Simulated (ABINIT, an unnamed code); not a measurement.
## VCu3S4 (Sulvanite): G0W0 on several meshes in ABINIT

Aim: the GW shift of VCu3S4 (Sulvanite) against the k mesh.

Main program and level: ABINIT 10.8.3; LDA and many-body steps on it, plane waves.

In doubt: a PseudoDojo file used here is known to give poor structures and forces, which bears on pressures, cells, forces and phonons.

### Step 1. Starting point

It takes space group P-43m (No. 215, cubic). The conventional cell has a = 5.391 Å, b = 5.391 Å, c = 5.391 Å, α = 90.00°, β = 90.00°, γ = 90.00°. Nearest to V lie 4 S at 2.21 Å. Nearest to Cu lie 4 S at 2.30 Å. Nearest to S lie 1 V at 2.21 Å and 3 Cu at 2.30 Å. Farther neighbours and most contacts between anions are not listed.

The cell and positions come from the Crystallography Open Database and are kept as given unless a step says otherwise.

### Step 2. Empty states on the mesh, 2×2×2 mesh, 564 bands

This step: ABINIT 10.8.3; DFT, LDA, plane waves, norm-conserving pseudopotentials.

The sums over transitions need many empty states on a uniform mesh; this step solves for them.

Input file run.abi:

```
acell 3*1.0 Angstrom
rprim 
  5.391200000000 0.000000000000 0.000000000000
  0.000000000000 5.391200000000 0.000000000000
  0.000000000000 0.000000000000 5.391200000000
ntypat 3
znucl 23 29 16
natom 8
typat 1 2 2 2 3 3 3 3
xred 
  0.000000000000 0.000000000000 0.000000000000
  0.500000000000 0.000000000000 0.000000000000
  0.000000000000 0.500000000000 0.000000000000
  0.000000000000 0.000000000000 0.500000000000
  0.237200000000 0.237200000000 0.237200000000
  0.237200000000 0.762800000000 0.762800000000
  0.762800000000 0.762800000000 0.237200000000
  0.762800000000 0.237200000000 0.762800000000
pp_dirpath "pseudos"
pseudos "V.upf, Cu.upf, S.upf"
ecut 38
ngkpt 2 2 2
nshiftk 1
shiftk 0 0 0
kptopt 1
chksymbreak 0
iscf -2
irdden 1
istwfk *1
nband 564
nbdbuf 50
tolwfr 1e-09
nstep 60
prtvol 0
indata_prefix "in"
outdata_prefix "out"
tmpdata_prefix "tmp"
```

Launch:

```
$ OMP_NUM_THREADS=1 mpirun -n 4 abinit run.abi > log
```

Numbers of over 12 decimals in the logs are rounded to 6 here.

Log:

```text
.Version 10.8.3 of ABINIT. v10.8.2 released Aug 2026.

 Symmetries : space group P-4 3 m (#215); Bravais cP (primitive cubic)
[... echo of the input left out ...]
== DATASET  1 ==================================================================
-   mpi_nproc: 4, omp_nthreads: 1 (-1 if OMP is not activated)

--- !DatasetInfo
iteration_state: {dtset: 1, }
dimensions: {natom: 8, nkpt: 4, mband: 564, nsppol: 1, nspinor: 1, nspden: 1, mpw: 11872, }
cutoff_energies: {ecut:  38.0, pawecutdg:  -1.0, }
[...]
4.46870    4.46870    4.46870    4.51725    4.51726    4.51729    4.52480    4.52484
   4.52494    4.54287    4.54301    4.55799    4.57008    4.57048    4.57362    4.58129
   4.58284    4.58982    4.59915    4.60420
 prteigrs : prtvol=0 or 1, do not print more k-points.

== END DATASET(S) ==============================================================
================================================================================

 -outvars: echo values of variables after computation  --------
            nband         564
             nkpt           4
          spgroup         215
 [... the other variables as echoed above ...]

 Calculation completed.
```

Wall time 8.1 min (4 MPI ranks of Arm Neoverse V2, shared host); peak memory 1.1 GiB; 33 min of CPU time.

This step gave:

| Property | Result |
| --- | --- |
| gap | 0.9837 eV |
| k of the valence top | 0.5, 0.5, 0.5 |
| k of the conduction bottom | 0.5, 0, 0 |
| least direct gap | 1.388 eV |
| k points computed | 4 |
| lowest point of the top converged band, above the valence top | 109.9593 eV |

On this mesh the gap is 0.984 eV.

The density comes from a self-consistent run that is not shown.

### Step 3. Screening, 2×2×2 mesh, 237 bands, screening to 141.5 eV

The RPA dielectric matrix is built and inverted for each q.

This step: RPA screening on LDA, plane waves, norm-conserving pseudopotentials.

run.abi: that of step 2 with these lines changed.

```diff
@@ -26,10 +26,11 @@
 chksymbreak 0
-iscf -2
-irdden 1
 istwfk *1
-nband 564
-nbdbuf 50
-tolwfr 1e-09
-nstep 60
-prtvol 0
+occopt 1
+irdwfk 1
+optdriver 3
+nband 237
+ecuteps 5.2
+inclvkb 2
+awtr 1
+symchi 1
 indata_prefix "in"
```

Log:

```text
.Version 10.8.3 of ABINIT. v10.8.2 released Aug 2026.

 Symmetries : space group P-4 3 m (#215); Bravais cP (primitive cubic)
[... echo of the input left out ...]
== DATASET  1 ==================================================================
-   mpi_nproc: 4, omp_nthreads: 1 (-1 if OMP is not activated)

--- !DatasetInfo
iteration_state: {dtset: 1, }
dimensions: {natom: 8, nkpt: 4, mband: 237, nsppol: 1, nspinor: 1, nspden: 1, mpw: 11872, }
cutoff_energies: {ecut:  38.0, pawecutdg:  -1.0, }
electrons: {nelect:   9.40000000E+01, charge:   0.00000000E+00, occopt:   1.00000000E+00, tsmear:   1.00000000E-02, }

 SCREENING: Calculation of the susceptibility and dielectric matrices

 Based on a program developped by R.W. Godby, V. Olevano, G. Onida, and L. Reining.
 Incorporated in ABINIT by V. Olevano, G.-M. Rignanese, and M. Torrent.
.Using double precision arithmetic ; gwpc =  8

[... cell and pseudopotentials left out ...]
--------------------------------------------------------------------------------

 ==== K-mesh for the wavefunctions ====
 Number of points in the irreducible wedge :     4
[... list of points left out ...]
 Together with 24 symmetry operations and time-reversal symmetry
 yields     8 points in the full Brillouin Zone.

 ==== Q-mesh for the screening function ====
 Number of points in the irreducible wedge :     4
[... list of points left out ...]
 Together with 24 symmetry operations and time-reversal symmetry
 yields     8 points in the full Brillouin Zone.

 setmesh: FFT mesh size selected  =    40x   40x   40
          total number of points  =        64000

 vcoul_init : cutoff-mode = AUXILIARY_FUNCTION
 q-points for optical limit:   1
     1)      0.000010    0.000020    0.000030

- screening: taking advantage of time-reversal symmetry
- Maximum band index for partially occupied states nbvw = 47
- Remaining bands to be divided among processors   nbcw = 190
- Number of bands treated by each node ~47

 Number of electrons calculated from density =   94.0000; Expected =   94.0000
 average of density, n =  0.088895
 r_s =    1.3900
 omega_plasma =   28.7603 [eV]

 calculating chi0 at frequencies [eV] :
  1    0.000000E+00    0.000000E+00
  2    0.000000E+00    2.876028E+01

--------------------------------------------------------------------------------
  q-point number  1        q = ( 0.000000, 0.000000, 0.000000) [r.l.u.]
--------------------------------------------------------------------------------
[... chi0 elements left out ...]
 For q-point:  0.000010 0.000020 0.000030
  dielectric constant =   7.7844
  dielectric constant without local fields =  10.0141

  Average fulfillment of the sum rule on Im[epsilon] for q-point    1 :     43.47  [%]
[... wings left out ...]
  q-point number  2        q = ( 0.500000, 0.000000, 0.000000) [r.l.u.]
--------------------------------------------------------------------------------
[... chi0 elements left out ...]
  Average fulfillment of the sum rule on Im[epsilon] for q-point    2 :     46.69  [%]

 [... 2 further q-points ...]
```

Elapsed: 2.7 min, on 4 MPI ranks; peak memory 2.5 GiB; 11 min of CPU time.

Numbers from this step:

```yaml
eps_infinity_with_local_fields_on_this_mesh_along_the_program_s_q_direction: 7.784
the_same_without_local_fields: 10.01
plasma_frequency: 28.76 eV
plane_waves_in_the_screening_matrix: 619
```

Local fields lower ε∞ by 22 %. On a Γ-centred mesh this coarse the value itself is usually too large, while a short band sum pulls it down.

### Step 4. 2×2×2

The self-energy is evaluated for the states that the input lists, and the levels follow from it, in one-shot runs by the linearised quasiparticle equation.

This step: G0W0 on LDA, plane waves, norm-conserving pseudopotentials.

run.abi: that of step 3 with these lines changed.

```diff
@@ -29,8 +29,21 @@
 irdwfk 1
-optdriver 3
+optdriver 4
 nband 237
+gwcalctyp 0
+ecutsigx 38
+symsigma 1
+nkptgw 4
+kptgw 
+  0.5000000000 0.5000000000 0.5000000000
+  0.5000000000 0.0000000000 0.0000000000
+  0.5000000000 0.5000000000 0.0000000000
+  0.0000000000 0.0000000000 0.0000000000
+bdgw 
+  45 49
+  46 49
+  45 49
+  45 49
 ecuteps 5.2
-inclvkb 2
-awtr 1
-symchi 1
+irdscr 1
+ppmodel 1
 indata_prefix "in"
```

Log:

```text
.Version 10.8.3 of ABINIT. v10.8.2 released Aug 2026.

 Symmetries : space group P-4 3 m (#215); Bravais cP (primitive cubic)
[... echo of the input left out ...]
== DATASET  1 ==================================================================
-   mpi_nproc: 4, omp_nthreads: 1 (-1 if OMP is not activated)

--- !DatasetInfo
iteration_state: {dtset: 1, }
dimensions: {natom: 8, nkpt: 4, mband: 237, nsppol: 1, nspinor: 1, nspden: 1, mpw: 11872, }
cutoff_energies: {ecut:  38.0, pawecutdg:  -1.0, }
electrons: {nelect:   9.40000000E+01, charge:   0.00000000E+00, occopt:   1.00000000E+00, tsmear:   1.00000000E-02, }

 SIGMA: Calculation of the GW corrections

 Based on a program developped by R.W. Godby, V. Olevano, G. Onida, and L. Reining.
 Incorporated in ABINIT by V. Olevano, G.-M. Rignanese, and M. Torrent.
.Using double precision arithmetic ; gwpc =  8

[... cell and pseudopotentials left out ...]
--------------------------------------------------------------------------------

 ==== K-mesh for the wavefunctions ====
 Number of points in the irreducible wedge :     4
[... list of points left out ...]
 Together with 24 symmetry operations and time-reversal symmetry
 yields     8 points in the full Brillouin Zone.

 ==== Q-mesh for screening function ====
 Number of points in the irreducible wedge :     4
[... list of points left out ...]
 Together with 24 symmetry operations and time-reversal symmetry
 yields     8 points in the full Brillouin Zone.

 vcoul_init : cutoff-mode = AUXILIARY_FUNCTION
 q-points for optical limit:   1
     1)      0.000010    0.000020    0.000030
 setmesh: FFT mesh size selected  =    60x   60x   60
          total number of points  =       216000

 Number of electrons calculated from density =   94.0000; Expected =   94.0000
 average of density, n =  0.088895
 r_s =    1.3900
 omega_plasma =   28.7603 [eV]

 === KS Band Gaps ===
  >>>> For spin  1
   Minimum direct gap =   1.3875 [eV], located at k-point      :   0.5000  0.5000  0.0000
   Fundamental gap    =   0.9836 [eV], Top of valence bands at :   0.5000  0.5000  0.5000
                                       Bottom of conduction at :   0.5000  0.0000  0.0000
 SIGMA fundamental parameters:
 PLASMON POLE MODEL  1
 number of plane-waves for SigmaX                11753
 number of plane-waves for SigmaC and W            619
 number of plane-waves for wavefunctions         11753
 number of bands                                   237
 number of independent spin polarizations            1
 number of spinorial components                      1
 number of k-points in IBZ                           4
 number of q-points in IBZ                           4
 number of symmetry operations                      24
 number of k-points in BZ                            8
 number of q-points in BZ                            8
 number of frequencies for dSigma/dE                 9
 frequency step for dSigma/dE [eV]                0.25
 number of omega for Sigma on real axis              0
 max omega for Sigma on real axis  [eV]           0.00
 zcut for avoiding poles [eV]                     0.10

 EPSILON^-1 parameters (SCR file):
 dimension of the eps^-1 matrix on file            619
 dimension of the eps^-1 matrix used               619
 number of plane-waves for wavefunctions         11753
 number of bands                                   237
 number of q-points in IBZ                           4
 number of frequencies                               2
 number of real frequencies                          1
 number of imag frequencies                          1

 matrix elements of self-energy operator (all in [eV])

 Perturbative Calculation

--- !SelfEnergy_ee
iteration_state: {dtset: 1, }
kpoint     : [   0.500,    0.500,    0.500, ]
spin       : 1
KS_gap     :    1.530
QP_gap     :    2.628
Delta_QP_KS:    1.098
data: !SigmaeeData |
     Band     E0 <VxcDFT>   SigX SigC(E0)      Z dSigC/dE  Sig(E)    E-E0       E
       45   4.198 -21.975 -26.325   4.266   0.751  -0.331 -22.038  -0.063   4.135
       46   4.198 -21.975 -26.325   4.266   0.751  -0.331 -22.038  -0.063   4.135
       47   4.198 -21.975 -26.325   4.266   0.751  -0.331 -22.038  -0.063   4.135
       48   5.728 -20.272 -15.030  -3.842   0.739  -0.353 -19.237   1.035   6.763
       49   5.728 -20.272 -15.030  -3.842   0.739  -0.353 -19.237   1.035   6.763

--- !SelfEnergy_ee
iteration_state: {dtset: 1, }
kpoint     : [   0.500,    0.000,    0.000, ]
spin       : 1
KS_gap     :    1.567
QP_gap     :    2.723
Delta_QP_KS:    1.156
data: !SigmaeeData |
     Band     E0 <VxcDFT>   SigX SigC(E0)      Z dSigC/dE  Sig(E)    E-E0       E
       46   3.615 -22.959 -27.618   4.676   0.743  -0.345 -22.947   0.012   3.627
[...]
--- !SelfEnergy_ee
iteration_state: {dtset: 1, }
kpoint     : [   0.500,    0.500,    0.000, ]
spin       : 1
KS_gap     :    1.387
QP_gap     :    2.765
Delta_QP_KS:    1.377
data: !SigmaeeData |
     Band     E0 <VxcDFT>   SigX SigC(E0)      Z dSigC/dE  Sig(E)    E-E0       E
[...]
--- !SelfEnergy_ee
iteration_state: {dtset: 1, }
kpoint     : [   0.000,    0.000,    0.000, ]
spin       : 1
KS_gap     :    1.741
QP_gap     :    2.789
Delta_QP_KS:    1.048
data: !SigmaeeData |
     Band     E0 <VxcDFT>   SigX SigC(E0)      Z dSigC/dE  Sig(E)    E-E0       E
[...]
47   3.563 -24.990 -29.071   4.457   0.734  -0.363 -24.714   0.276   3.839
       48   5.304 -23.037 -17.007  -4.210   0.728  -0.374 -21.712   1.324   6.628
       49   5.304 -23.037 -17.007  -4.210   0.728  -0.374 -21.712   1.324   6.628

 New Fermi energy :        1.814166E-01 Ha ,    4.936598E+00 eV

 === QP Band Gaps ===
  >>>> For spin  1
   Minimum direct gap =   2.6277 [eV], located at k-point      :   0.5000  0.5000  0.5000
   Fundamental gap    =   2.2144 [eV], Top of valence bands at :   0.5000  0.5000  0.5000
                                       Bottom of conduction at :   0.5000  0.0000  0.0000

== END DATASET(S) ==============================================================
================================================================================

 -outvars: echo values of variables after computation  --------
           etotal      0.0000000000E+00
            nband         237
             nkpt           4
          spgroup         215
 [... the other variables as echoed above ...]

 Calculation completed.
```

Wall time 87 s (4 MPI ranks); peak memory 2 GiB; 5.8 min of CPU time.

Numbers from this step:

- G0W0 gap on the mesh: 2.215 eV
- starting gap on the mesh: 0.9837 eV
- k of the valence top: 0.5, 0.5, 0.5
- k of the conduction bottom: 0.5, 0, 0
- Z at the valence top: 0.751
- Z at the conduction bottom: 0.74
- least direct G0W0 gap on the computed points: 2.628 eV

The gap on the mesh goes from 0.98 eV to 2.21 eV, a correction of +1.23 eV.

### Step 5. Empty states on the mesh, 4×4×4 mesh, 259 bands

This step: DFT, LDA, plane waves, norm-conserving pseudopotentials.

run.abi: that of step 4 with these lines changed.

```diff
@@ -21,3 +21,3 @@
 ecut 38
-ngkpt 2 2 2
+ngkpt 4 4 4
 nshiftk 1
@@ -26,24 +26,10 @@
 chksymbreak 0
+iscf -2
+irdden 1
 istwfk *1
-occopt 1
-irdwfk 1
-optdriver 4
-nband 237
-gwcalctyp 0
-ecutsigx 38
-symsigma 1
-nkptgw 4
-kptgw 
-  0.5000000000 0.5000000000 0.5000000000
-  0.5000000000 0.0000000000 0.0000000000
-  0.5000000000 0.5000000000 0.0000000000
-  0.0000000000 0.0000000000 0.0000000000
-bdgw 
-  45 49
-  46 49
-  45 49
-  45 49
-ecuteps 5.2
-irdscr 1
-ppmodel 1
+nband 259
+nbdbuf 22
+tolwfr 1e-09
+nstep 60
+prtvol 0
 indata_prefix "in"
```

Log:

```text
.Version 10.8.3 of ABINIT. v10.8.2 released Aug 2026.

 Symmetries : space group P-4 3 m (#215); Bravais cP (primitive cubic)
[... echo of the input left out ...]
== DATASET  1 ==================================================================
-   mpi_nproc: 4, omp_nthreads: 1 (-1 if OMP is not activated)

--- !DatasetInfo
iteration_state: {dtset: 1, }
dimensions: {natom: 8, nkpt: 10, mband: 259, nsppol: 1, nspinor: 1, nspden: 1, mpw: 11872, }
cutoff_energies: {ecut:  38.0, pawecutdg:  -1.0, }
[...]
2.31649    2.33690    2.33690    2.33690    2.36289    2.36574    2.36574    2.36574
   2.36642    2.36642    2.45647    2.45647    2.45660    2.45771    2.45772    2.45776
   2.47754    2.47814    2.48498
 prteigrs : prtvol=0 or 1, do not print more k-points.

== END DATASET(S) ==============================================================
================================================================================

 -outvars: echo values of variables after computation  --------
            nband         259
             nkpt          10
          spgroup         215
 [... the other variables as echoed above ...]

 Calculation completed.
```

Wall time 6.6 min (4 MPI ranks); peak memory 0.88 GiB; 26 min of CPU time.

Numbers from this step:

| Property | Result |
| --- | --- |
| gap | 0.9837 eV |
| k of the valence top | 0.5, 0.5, 0.5 |
| k of the conduction bottom | 0.5, 0, 0 |
| least direct gap | 1.350 eV |
| k points computed | 10 |
| lowest point of the top converged band, above the valence top | 57.2979 eV |

On this mesh the gap is 0.984 eV.

### Step 6. Screening, 4×4×4 mesh, 237 bands, screening to 141.5 eV

This step: RPA screening on LDA, plane waves, norm-conserving pseudopotentials.

run.abi: that of step 5 with these lines changed.

```diff
@@ -26,10 +26,11 @@
 chksymbreak 0
-iscf -2
-irdden 1
 istwfk *1
-nband 259
-nbdbuf 22
-tolwfr 1e-09
-nstep 60
-prtvol 0
+occopt 1
+irdwfk 1
+optdriver 3
+nband 237
+ecuteps 5.2
+inclvkb 2
+awtr 1
+symchi 1
 indata_prefix "in"
```

Log:

```text
.Version 10.8.3 of ABINIT. v10.8.2 released Aug 2026.

 Symmetries : space group P-4 3 m (#215); Bravais cP (primitive cubic)
[... echo of the input left out ...]
== DATASET  1 ==================================================================
-   mpi_nproc: 4, omp_nthreads: 1 (-1 if OMP is not activated)

--- !DatasetInfo
iteration_state: {dtset: 1, }
dimensions: {natom: 8, nkpt: 10, mband: 237, nsppol: 1, nspinor: 1, nspden: 1, mpw: 11872, }
cutoff_energies: {ecut:  38.0, pawecutdg:  -1.0, }
electrons: {nelect:   9.40000000E+01, charge:   0.00000000E+00, occopt:   1.00000000E+00, tsmear:   1.00000000E-02, }

 SCREENING: Calculation of the susceptibility and dielectric matrices

 Based on a program developped by R.W. Godby, V. Olevano, G. Onida, and L. Reining.
 Incorporated in ABINIT by V. Olevano, G.-M. Rignanese, and M. Torrent.
.Using double precision arithmetic ; gwpc =  8

[... cell and pseudopotentials left out ...]
--------------------------------------------------------------------------------

 ==== K-mesh for the wavefunctions ====
 Number of points in the irreducible wedge :    10
[... list of points left out ...]
 Together with 24 symmetry operations and time-reversal symmetry
 yields    64 points in the full Brillouin Zone.

 ==== Q-mesh for the screening function ====
 Number of points in the irreducible wedge :    10
[... list of points left out ...]
 Together with 24 symmetry operations and time-reversal symmetry
 yields    64 points in the full Brillouin Zone.

 setmesh: FFT mesh size selected  =    40x   40x   40
          total number of points  =        64000

 vcoul_init : cutoff-mode = AUXILIARY_FUNCTION
 q-points for optical limit:   1
     1)      0.000010    0.000020    0.000030

- screening: taking advantage of time-reversal symmetry
- Maximum band index for partially occupied states nbvw = 47
- Remaining bands to be divided among processors   nbcw = 190
- Number of bands treated by each node ~47

 Number of electrons calculated from density =   94.0000; Expected =   94.0000
 average of density, n =  0.088895
 r_s =    1.3900
 omega_plasma =   28.7603 [eV]

 calculating chi0 at frequencies [eV] :
  1    0.000000E+00    0.000000E+00
  2    0.000000E+00    2.876028E+01

--------------------------------------------------------------------------------
  q-point number  1        q = ( 0.000000, 0.000000, 0.000000) [r.l.u.]
--------------------------------------------------------------------------------
[... chi0 elements left out ...]
 For q-point:  0.000010 0.000020 0.000030
  dielectric constant =   7.2946
  dielectric constant without local fields =   9.3975

  Average fulfillment of the sum rule on Im[epsilon] for q-point    1 :     43.56  [%]
[... wings left out ...]
  q-point number  2        q = ( 0.250000, 0.000000, 0.000000) [r.l.u.]
--------------------------------------------------------------------------------
[... chi0 elements left out ...]
  Average fulfillment of the sum rule on Im[epsilon] for q-point    2 :     49.37  [%]

 [... 8 further q-points ...]
```

It took 20 min on 4 MPI ranks; peak memory 5.2 GiB; 80 min of CPU time.

This step gave:

```yaml
eps_infinity_with_local_fields_on_this_mesh_along_the_program_s_q_direction: 7.295
the_same_without_local_fields: 9.398
plasma_frequency: 28.76 eV
plane_waves_in_the_screening_matrix: 619
```

(Part 1 of 2 ends here.)

[Paths, hosts, dates, memory and timing lines, banners, echoed tables and standing remarks are left out of the program output.]

[Logs are printed without paths, hosts, clocks, repeated set-up lines and the standing remarks that a program may print on its own settings, such as how far it seeks lower states.]

[Runs of the session that timed out or met a known fault of the program may be left out.]

[Hosts, paths, dates, database ids (printed as entryN), source tags and the programs' standing remarks are cut or masked in the printed files.]

[G0W0 gaps are taken among the corrected bands and points alone; a level outside them can change the order at an edge.]

[Where the unnamed code stands beside ABINIT at settings called matched, ABINIT's density can come from a denser mesh and the files from another edition; pairs whose starting gaps differed by over 0.03 eV were left out, so agreement reads better than it is.]
